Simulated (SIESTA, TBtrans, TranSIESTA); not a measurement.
**3 layers of NaCl(001) between Na(100) leads: electron transport**

How does 3 layers of NaCl(001) between Na(100) leads carry current as the voltage rises? The current runs along the third cell vector; the first and last atoms are layers of the leads.

Calculated with SIESTA 5.4.2, TranSIESTA 5.4.2 and TBtrans 5.4.2; LDA, numerical atomic orbitals (SZP), PseudoDojo norm-conserving files converted to PSML; Green functions with half-infinite leads, in the first sound run; inputs show where later runs differ.

### Step 1. Starting point

The cell holds 19 atoms: 16 Na and 3 Cl. Its edges and angles: a = 4.200 Å, b = 4.200 Å, c = 36.300 Å, α = 90.0°, β = 90.0°, γ = 90.0°. Regions: left electrode layer, 4 atoms (4 Na); scattering region, 11 atoms (8 Na and 3 Cl); right electrode layer, 4 atoms (4 Na). The structure's axis is c.

Structure file:

```xyz
19
Lattice="4.2000 0.0000 0.0000 0.0000 4.2000 0.0000 0.0000 0.0000 36.3000" Properties=species:S:1:pos:R:3 pbc="T T T"
Na    0.0000    0.0000    1.0500
Na    2.1000    2.1000    3.1500
Na    0.0000    0.0000    5.2500
Na    2.1000    2.1000    7.3500
Na    0.0000    0.0000    9.4500
Na    2.1000    2.1000   11.5500
Cl    2.1000    2.1000   14.3500
Na    0.0000    0.0000   14.3500
Cl    0.0000    0.0000   17.1000
Na    2.1000    2.1000   17.1000
Cl    2.1000    2.1000   19.8500
Na    0.0000    0.0000   19.8500
Na    2.1000    2.1000   22.6500
Na    0.0000    0.0000   24.7500
Na    2.1000    2.1000   26.8500
Na    0.0000    0.0000   28.9500
Na    2.1000    2.1000   31.0500
Na    0.0000    0.0000   33.1500
Na    2.1000    2.1000   35.2500
```

### Step 2. The electrode

First the electrode alone: a periodic run of one principal layer, saved for the self-energies. Its Fermi level is the reference for all that follows.

File ELEC.fdf:

```
SystemLabel ELEC
NumberOfAtoms 4
NumberOfSpecies 2
%block ChemicalSpeciesLabel
  1 11 Na
  2 17 Cl
%endblock ChemicalSpeciesLabel
LatticeConstant 1.0 Ang
%block LatticeVectors
  4.200000 0.000000 0.000000
  0.000000 4.200000 0.000000
  0.000000 0.000000 8.400000
%endblock LatticeVectors
AtomicCoordinatesFormat Ang
%block AtomicCoordinatesAndAtomicSpecies
  0.000000 0.000000 1.050000 1
  2.100000 2.100000 3.150000 1
  0.000000 0.000000 5.250000 1
  2.100000 2.100000 7.350000 1
%endblock AtomicCoordinatesAndAtomicSpecies
XC.Functional LDA
XC.Authors PW92
PAO.BasisSize SZP
PAO.EnergyShift 0.01 Ry
PAO.SplitNorm 0.15
Mesh.Cutoff 300 Ry
ElectronicTemperature 300 K
Spin non-polarized
MaxSCFIterations 200
SCF.MustConverge true
SCF.DM.Tolerance 0.0001
SCF.H.Tolerance 0.001 eV
SCF.Mixer.Method Pulay
SCF.Mixer.Weight 0.05
SCF.Mixer.History 10
WriteMullikenPop 1
%block kgrid.MonkhorstPack
  6 0 0 0.0
  0 6 0 0.0
  0 0 12 0.0
%endblock kgrid.MonkhorstPack
Diag.ParallelOverK true
TS.HS.Save true
TS.DE.Save true
```

Launch:

```sh
$ OMP_NUM_THREADS=1 mpirun -n 4 siesta ELEC.fdf > main.lead.out
```

What it wrote:

```text
[set-up: chosen lines alone; mixer, timer, moment and ruler lines and repeats of a warning are left out throughout]
                           *  WELCOME TO SIESTA  *
reinit: Reading from file ELEC.fdf
reinit: System Label: ELEC
Semicore shell(s) with  8 electrons included in the valence for Na
%block PAO.Basis                 # Define Basis set
# WARNING: This information might be incomplete!
Na                    4                    # Species label, number of l-shells
 n=2   0   1                         # n, l, Nzeta
   2.620
   1.000
 n=3   0   1                         # n, l, Nzeta
   8.738
   1.000
 n=2   1   1                         # n, l, Nzeta
   3.009
   1.000
 n=3   1   1                         # n, l, Nzeta
   8.738
   1.000
Cl                    2                    # Species label, number of l-shells
 n=3   0   1                         # n, l, Nzeta
   4.131
   1.000
 n=3   1   1 P   1                   # n, l, Nzeta, Polarization, NzetaPol
   5.047
   1.000
%endblock PAO.Basis
siesta: System type = bulk
initatomlists: Number of atoms, orbitals, and projectors:      4    32    32
redata: Spin configuration                          = none
redata: Mesh Cutoff                                 =   300.0000 Ry
redata: Max. number of SCF Iter                     =      200
Total number of electrons:    36.000000
siesta: k-grid: Number of k-points = 240
Attempting to read DM from file... Failed...
InitMesh: MESH = 48 x 48 x 90 = 207360
InitMesh: Mesh cutoff (required, used) =   300.000   317.270 Ry
[...]
iscf     Eharris(eV)        E_KS(eV)     FreeEng(eV)     dDmax    Ef(eV) dHmax(eV)
   scf:    1    -4962.771812    -4961.979195    -4961.983102  0.700552 -3.248043  2.263766
   scf:    2    -4961.998225    -4961.988733    -4961.992638  0.003564 -3.254262  2.129391
   scf:    3    -4962.118950    -4962.058943    -4962.062816  0.053741 -3.351017  0.021440
   scf:    4    -4962.057277    -4962.058173    -4962.062043  0.006193 -3.364274  0.231184
   scf:    5    -4962.059613    -4962.058948    -4962.062822  0.005618 -3.355155  0.000589
mix: Pulay -- inversion failed, > SVD [rank/size] 2 / 4
   scf:    6    -4962.058948    -4962.058948    -4962.062822  0.000014 -3.355132  0.000007
SCF Convergence by DM+H criterion
max |DM_out - DM_in|         :     0.0000142617
max |H_out - H_in|      (eV) :     0.0000072190
SCF cycle converged after 6 iterations
[...]
siesta: E_KS(eV) =            -4962.0589
[...]
Max    0.001823    constrained
[...]
siesta: Final energy (eV):
siesta:  Band Struct. =   -1142.761211
siesta:       Kinetic =    3017.556104
siesta:       Hartree =    2203.448412
siesta:         Edftu =       0.000000
siesta:       Eso     =       0.000000
siesta:    Ext. field =       0.000000
siesta:         Exch. =    -659.289006
siesta:         Corr. =     -64.284619
siesta:     Bulk bias =       0.000000
siesta:   Exch.-corr. =    -723.573625
siesta:  Ion-electron =   -7616.161941
siesta:       Ion-ion =   -1843.327899
siesta:       Ekinion =       0.000000
siesta: D3 dispersion =       0.000000
siesta:         Total =   -4962.058948
siesta:         Fermi =      -3.355132
[...]
WARNING: BASIS_ENTHALPY and BASIS_HARRIS_ENTHALPY files are deprecated. They will be removed in future releases.
[...]
Mulliken Atomic Populations:
Atom #   charge [q] valence [e]  Species
     1    -0.000000    9.000000  Na
     2    -0.000000    9.000000  Na
     3     0.000000    9.000000  Na
     4     0.000000    9.000000  Na
--------------------
 Total    -0.000000
[...]
Job completed
Job completed
```

The job ended after 2.9 s (4 MPI ranks of Arm Neoverse V1, shared host; peak memory 0.71 GiB).

Numbers from this step:

* free energy: -4962.0628 eV
* Fermi energy: -3.355 eV
* orbitals: 32
* largest coupling past the next principal layer: 0 eV

SIESTA lists orbital radii in bohr. The longest on the lead's atoms, 8.74 bohr, is 4.62 Å, so two such orbitals overlap up to 9.25 Å; the nearest atoms of layers two apart are 10.91 Å apart. The projectors of the pseudopotentials let the Hamiltonian reach a little farther than the overlap.

The open system couples each principal layer to its neighbours alone. The stored Hamiltonian has no element past the next layer.

### Step 3. Self-consistent junction, 0 V

This step: LDA, numerical atomic orbitals (SZP), PseudoDojo norm-conserving files converted to PSML; open system by non-equilibrium Green functions (TranSIESTA 5.4.2).

Now the junction itself. A periodic cycle gives a start, then the density is found from Green functions with open boundaries, summed on a complex contour that starts below the deepest valence shell.

File DEV.fdf:

```
SystemLabel DEV
NumberOfAtoms 19
NumberOfSpecies 2
%block ChemicalSpeciesLabel
  1 11 Na
  2 17 Cl
%endblock ChemicalSpeciesLabel
LatticeConstant 1.0 Ang
%block LatticeVectors
  4.200000 0.000000 0.000000
  0.000000 4.200000 0.000000
  0.000000 0.000000 36.300000
%endblock LatticeVectors
AtomicCoordinatesFormat Ang
%block AtomicCoordinatesAndAtomicSpecies
  0.000000 0.000000 1.050000 1
  2.100000 2.100000 3.150000 1
  0.000000 0.000000 5.250000 1
  2.100000 2.100000 7.350000 1
  0.000000 0.000000 9.450000 1
  2.100000 2.100000 11.550000 1
  2.100000 2.100000 14.350000 2
  0.000000 0.000000 14.350000 1
  0.000000 0.000000 17.100000 2
  2.100000 2.100000 17.100000 1
  2.100000 2.100000 19.850000 2
  0.000000 0.000000 19.850000 1
  2.100000 2.100000 22.650000 1
  0.000000 0.000000 24.750000 1
  2.100000 2.100000 26.850000 1
  0.000000 0.000000 28.950000 1
  2.100000 2.100000 31.050000 1
  0.000000 0.000000 33.150000 1
  2.100000 2.100000 35.250000 1
%endblock AtomicCoordinatesAndAtomicSpecies
XC.Functional LDA
XC.Authors PW92
PAO.BasisSize SZP
PAO.EnergyShift 0.01 Ry
PAO.SplitNorm 0.15
Mesh.Cutoff 300 Ry
ElectronicTemperature 300 K
Spin non-polarized
MaxSCFIterations 200
SCF.MustConverge true
SCF.DM.Tolerance 0.002
SCF.H.Tolerance 0.03 eV
TS.SCF.DM.Tolerance 0.0001
TS.SCF.H.Tolerance 2.205e-04 Ry
SCF.Mixer.Method Pulay
SCF.Mixer.Weight 0.05
SCF.Mixer.History 10
WriteMullikenPop 1
%block kgrid.MonkhorstPack
  6 0 0 0.0
  0 6 0 0.0
  0 0 2 0.0
%endblock kgrid.MonkhorstPack
%block TS.Elecs
  Left
  Right
%endblock TS.Elecs
%block TS.Elec.Left
  HS ELEC.TSHS
  DM-init bulk
  chemical-potential Left
  semi-inf-direction -A3
  electrode-position 1
  bulk true
  Eta 0.0001 eV
  Out-of-core true
  tbt.Out-of-core false
%endblock TS.Elec.Left
%block TS.Elec.Right
  HS ELEC.TSHS
  DM-init bulk
  chemical-potential Right
  semi-inf-direction +A3
  electrode-position end -1
  bulk true
  Eta 0.0001 eV
  Out-of-core true
  tbt.Out-of-core false
%endblock TS.Elec.Right
%block TS.ChemPots
  Left
  Right
%endblock TS.ChemPots
%block TS.ChemPot.Left
  mu V/2
  contour.eq
    begin
      C-Left
      T-Left
    end
%endblock TS.ChemPot.Left
%block TS.Contour.C-Left
  part circle
  from -80.0 eV + V/2 to -10 kT + V/2
  points 40
  method g-legendre
%endblock TS.Contour.C-Left
%block TS.Contour.T-Left
  part tail
  from prev to inf
  points 10
  method g-fermi
%endblock TS.Contour.T-Left
%block TS.ChemPot.Right
  mu -V/2
  contour.eq
    begin
      C-Right
      T-Right
    end
%endblock TS.ChemPot.Right
%block TS.Contour.C-Right
  part circle
  from -80.0 eV - V/2 to -10 kT - V/2
  points 40
  method g-legendre
%endblock TS.Contour.C-Right
%block TS.Contour.T-Right
  part tail
  from prev to inf
  points 10
  method g-fermi
%endblock TS.Contour.T-Right
TS.Elecs.Neglect.Principal true
TS.Contours.Eq.Pole 2.5 eV
%block TS.Contours.nEq
  neq
%endblock TS.Contours.nEq
%block TS.Contour.nEq.neq
  part line
  from -|V|/2 - 5 kT to |V|/2 + 5 kT
  delta 0.02 eV
  method mid-rule
%endblock TS.Contour.nEq.neq
Diag.ParallelOverK true
SaveElectrostaticPotential true
DM.UseSaveDM true
SolutionMethod transiesta
TS.Voltage 0 eV
TS.SCF.dQ.Converge false
TS.Contours.nEq.Eta 0.005 eV
```

Launch:

```sh
$ OMP_NUM_THREADS=1 mpirun -n 4 siesta DEV.fdf > main.scf0.out
```

What it wrote:

```text
[set-up: chosen lines alone; mixer, timer, moment and ruler lines and repeats of a warning are left out throughout]
                           *  WELCOME TO SIESTA  *
reinit: Reading from file DEV.fdf
reinit: System Label: DEV
Semicore shell(s) with  8 electrons included in the valence for Na
# WARNING: This information might be incomplete!
siesta: System type = bulk
initatomlists: Number of atoms, orbitals, and projectors:     19   155   182
redata: Spin configuration                          = none
redata: Mesh Cutoff                                 =   300.0000 Ry
redata: Max. number of SCF Iter                     =      200
Total number of electrons:   165.000000
siesta: k-grid: Number of k-points = 46
Electrode: Left has very few k-points in the semi-infinite direction, at least 20 is recommended.
ts: Voltage                                         =    0.0000 Volts
ts: Electronic temperature                          =  300.000000 K
ts: Solution method                                 =    BTD
ts:           >> Electrodes <<
ts: >> Left
ts:   Semi-infinite direction for electrode         = negative wrt. E3
ts:   Chemical shift                                =    0.000000 eV
ts:   Electronic temperature                        =  300.000000 K
ts:   Bulk H, S in electrode region                 =    T
ts: >> Right
ts:   Semi-infinite direction for electrode         = positive wrt. E3
ts:   Chemical shift                                =    0.000000 eV
ts:   Electronic temperature                        =  300.000000 K
ts:   Bulk H, S in electrode region                 =    T
ts:            >> Residual contour <<
ts:    Number of poles                              =   16
ts:          >> Equilibrium contour <<
 Left principal cell is perfect!
 Right principal cell is perfect!
Attempting to read DM, EDM from TSDE file... Failed...
Attempting to read DM from file... Failed...
transiesta: Initialization run using siesta
InitMesh: MESH = 48 x 48 x 384 = 884736
InitMesh: Mesh cutoff (required, used) =   300.000   309.280 Ry
[...]
iscf     Eharris(eV)        E_KS(eV)     FreeEng(eV)     dDmax    Ef(eV) dHmax(eV)
   scf:    1   -21204.649366   -21194.353974   -21194.371340  0.833183 -3.222824 14.321434
   scf:    2   -21185.703059   -21193.079220   -21193.100251  0.046596 -3.455488 17.004965
   scf:    3   -21195.087583   -21195.477120   -21195.496679  0.031801 -3.270127  4.740248
   scf:    4   -21195.595120   -21195.539639   -21195.559364  0.004010 -3.276400  3.916840
   scf:    5   -21195.948219   -21195.783615   -21195.803878  0.040915 -3.416727  1.548818
   scf:    6   -21195.557485   -21195.741298   -21195.761978  0.007676 -3.447174  3.027026
   scf:    7   -21195.709656   -21195.733174   -21195.753967  0.003280 -3.452262  3.334032
   scf:    8   -21195.694879   -21195.803852   -21195.824175  0.010577 -3.403938  1.788493
   scf:    9   -21195.686860   -21195.756223   -21195.776288  0.006176 -3.413133  2.592326
   scf:   10   -21195.729320   -21195.811753   -21195.832322  0.011037 -3.440373  1.105904
   scf:   11   -21195.815831   -21195.813888   -21195.834413  0.000835 -3.437616  1.037663
   scf:   12   -21195.819306   -21195.824743   -21195.845049  0.003793 -3.429703  0.225812
   scf:   13   -21195.824731   -21195.825209   -21195.845569  0.001055 -3.432846  0.074132
   scf:   14   -21195.825274   -21195.825290   -21195.845629  0.000340 -3.431034  0.020278
SCF Convergence by DM+H criterion
max |DM_out - DM_in|         :     0.0003398836
max |H_out - H_in|      (eV) :     0.0202777947
SCF cycle converged after 14 iterations
[...]
*  WELCOME TO TRANSIESTA  *
[...]
transiesta: Initializing bulk DM in electrodes.
[...]
transiesta: Charge distribution, target =    165.00000
Total charge                  [Q]  :    165.00628
Device                        [D]  :     92.80753
Left                          [E1] :    35.81316
Left                 / device [C1] :     0.19726
Right                         [E2] :    35.81316
Right                / device [C2] :     0.18833
Other                         [O]  :      0.18684
Excess charge                [dQ]  :  6.28267E-03
ts-q:         D        E1        C1        E2        C2         dQ
ts-q:    92.838    35.813     0.210    35.813     0.193  0.537E-01
[...]
iscf     Eharris(eV)        E_KS(eV)     FreeEng(eV)     dDmax    Ef(eV) dHmax(eV)
ts-scf:    1   -24000.368334   -24000.122714   -24000.122714  0.007659 -3.431034  0.829517
ts-q:    92.750    35.813     0.095    35.813     0.180 -0.161E+00
ts-scf:    2   -23996.538620   -23998.518270   -23998.518270  0.017992 -3.431034  3.474255
ts-q:    92.762    35.813     0.176    35.813     0.152 -0.972E-01
ts-scf:    3   -23999.538563   -23999.157589   -23999.157589  0.011870 -3.431034  1.444560
ts-q:    92.797    35.813     0.191    35.813     0.192 -0.685E-02
ts-scf:    4   -24000.438999   -23999.802436   -23999.802436  0.007555 -3.431034  0.248222
ts-q:    92.802    35.813     0.191    35.813     0.189 -0.579E-02
ts-scf:    5   -23999.752915   -23999.777823   -23999.777823  0.000718 -3.431034  0.160030
ts-q:    92.801    35.813     0.186    35.813     0.191 -0.885E-02
ts-scf:    6   -23999.657244   -23999.717949   -23999.717949  0.001804 -3.431034  0.119234
ts-q:    92.804    35.813     0.187    35.813     0.195 -0.124E-02
ts-scf:    7   -23999.756774   -23999.736719   -23999.736719  0.002019 -3.431034  0.074897
ts-q:    92.798    35.813     0.169    35.813     0.188 -0.319E-01
ts-scf:    8   -23999.137161   -23999.442375   -23999.442375  0.003035 -3.431034  0.436133
ts-q:    92.797    35.813     0.167    35.813     0.187 -0.365E-01
ts-scf:    9   -23999.369263   -23999.406332   -23999.406332  0.000368 -3.431034  0.500945
ts-q:    92.811    35.813     0.193    35.813     0.197  0.138E-01
ts-scf:   10   -24000.171798   -23999.791262   -23999.791262  0.004394 -3.431034  0.343014
ts-q:    92.810    35.813     0.190    35.813     0.199  0.123E-01
ts-scf:   11   -23999.793858   -23999.793185   -23999.793185  0.000778 -3.431034  0.136304
ts-q:    92.806    35.813     0.183    35.813     0.195 -0.289E-02
ts-scf:   12   -23999.556771   -23999.676797   -23999.676797  0.001164 -3.431034  0.015406
ts-q:    92.806    35.813     0.185    35.813     0.194 -0.201E-02
ts-scf:   13   -23999.690216   -23999.683463   -23999.683463  0.000258 -3.431034  0.054835
ts-q:    92.805    35.813     0.183    35.813     0.194 -0.469E-02
ts-scf:   14   -23999.646741   -23999.665416   -23999.665416  0.000353 -3.431034  0.025782
ts-q:    92.805    35.813     0.183    35.813     0.194 -0.354E-02
ts-scf:   15   -23999.681964   -23999.673585   -23999.673585  0.000109 -3.431034  0.002766
ts-q:    92.805    35.813     0.184    35.813     0.194 -0.342E-02
ts-scf:   16   -23999.675302   -23999.674432   -23999.674432  0.000012 -3.431034  0.000597
SCF Convergence by DM+H criterion
max |DM_out - DM_in|         :     0.0000120674
max |H_out - H_in|      (eV) :     0.0005965701
     Q(TS) - Q(dev)          :    -0.0034203740
SCF cycle converged after 16 iterations
[...]
siesta: E_KS(eV) =           -21196.0166
[...]
Max    0.067932    constrained
[...]
Max    0.067932    constrained
[...]
transiesta: Charge distribution, target =    165.00000
Total charge                  [Q]  :    164.99658
Device                        [D]  :     92.80541
Left                          [E1] :    35.81316
Left                 / device [C1] :     0.18353
Right                         [E2] :    35.81316
Right                / device [C2] :     0.19448
Other                         [O]  :      0.18684
Excess charge                [dQ]  : -3.42037E-03
[...]
siesta: Final energy (eV):
siesta:  Band Struct. =   -4861.787090
siesta:       Kinetic =   12527.684713
siesta:       Hartree =   10030.686907
siesta:         Edftu =       0.000000
siesta:       Eso     =       0.000000
siesta:    Ext. field =       0.000000
siesta:         Exch. =   -2962.883879
siesta:         Corr. =    -299.052649
siesta:     Bulk bias =       0.000000
siesta:   Exch.-corr. =   -3261.936528
siesta:  Ion-electron =  -33320.502892
siesta:       Ion-ion =   -7171.948795
siesta:       Ekinion =       0.000000
siesta: D3 dispersion =       0.000000
siesta:         Total =  -21196.016595
ts:         E-dN  =       0.000000
ts:     Band Stru =   -2565.567114
ts:       Kinetic =    6492.330133
ts:      Ion-elec =  -30088.806149
ts:         Total =  -23999.674432
siesta:         Fermi =      -3.431034
siesta: Atomic forces (eV/Ang):
siesta:      1    0.000000    0.000000   -0.001870
siesta:      2    0.000000    0.000000   -0.020235
siesta:      3   -0.000000   -0.000000    0.003264
siesta:      4   -0.000000    0.000000   -0.021931
siesta:      5    0.000000   -0.000000    0.063988
siesta:      6    0.000000   -0.000000    0.063833
siesta:      7    0.000000    0.000000    0.054321
siesta:      8   -0.000000   -0.000000    0.067932
siesta:      9    0.000000    0.000000    0.003390
siesta:     10   -0.000000   -0.000000    0.001445
siesta:     11    0.000000    0.000000   -0.045423
siesta:     12   -0.000000   -0.000000   -0.062753
siesta:     13    0.000000   -0.000000   -0.065098
siesta:     14    0.000000   -0.000000   -0.028739
siesta:     15    0.000000    0.000000   -0.009974
siesta:     16    0.000000    0.000000    0.013959
siesta:     17   -0.000000   -0.000000    0.005084
siesta:     18   -0.000000    0.000000   -0.000493
siesta:     19    0.000000    0.000000    0.000338
siesta: ----------------------------------------
siesta:    Tot   -0.000000   -0.000000    0.021037
[...]
WARNING: BASIS_ENTHALPY and BASIS_HARRIS_ENTHALPY files are deprecated. They will be removed in future releases.
[...]
Mulliken Atomic Populations:
Atom #   charge [q] valence [e]  Species
     1     0.000000    9.000000  Na
     2     0.000214    8.999786  Na
     3    -0.001083    9.001083  Na
     4     0.002524    8.997476  Na
     5     0.008829    8.991171  Na
     6    -0.023397    9.023397  Na
     7    -0.109518    7.109518  Cl
     8     0.130805    8.869195  Na
     9    -0.122041    7.122041  Cl
    10     0.108295    8.891705  Na
    11    -0.109528    7.109528  Cl
    12     0.130878    8.869122  Na
    13    -0.023803    9.023803  Na
    14     0.003381    8.996619  Na
    15     0.011682    8.988318  Na
    16    -0.004679    9.004679  Na
    17     0.001054    8.998946  Na
    18    -0.000193    9.000193  Na
    19    -0.000000    9.000000  Na
--------------------
 Total     0.003420
[...]
Job completed
Job completed
```

Run time: 31 s. Hardware: 4 MPI ranks; peak memory 0.95 GiB.

Numbers from this step:

* orbitals: 155
* excess charge of the open region: -0.00342 e

The open region is not held to a fixed charge; it ends 0.0034 electron under neutrality, which is small.

(Continued in part 2 of 5.)

[Logs are printed without paths, hosts, clocks, repeated set-up lines and the standing remarks that a program may print on its own settings, such as how far it seeks lower states.]

[Hosts, paths, dates, database ids (printed as entryN), source tags and the programs' standing remarks are cut or masked in the printed files.]

[The hand estimate by Mott's formula is printed only where it lies within 25 % of the full integral.]
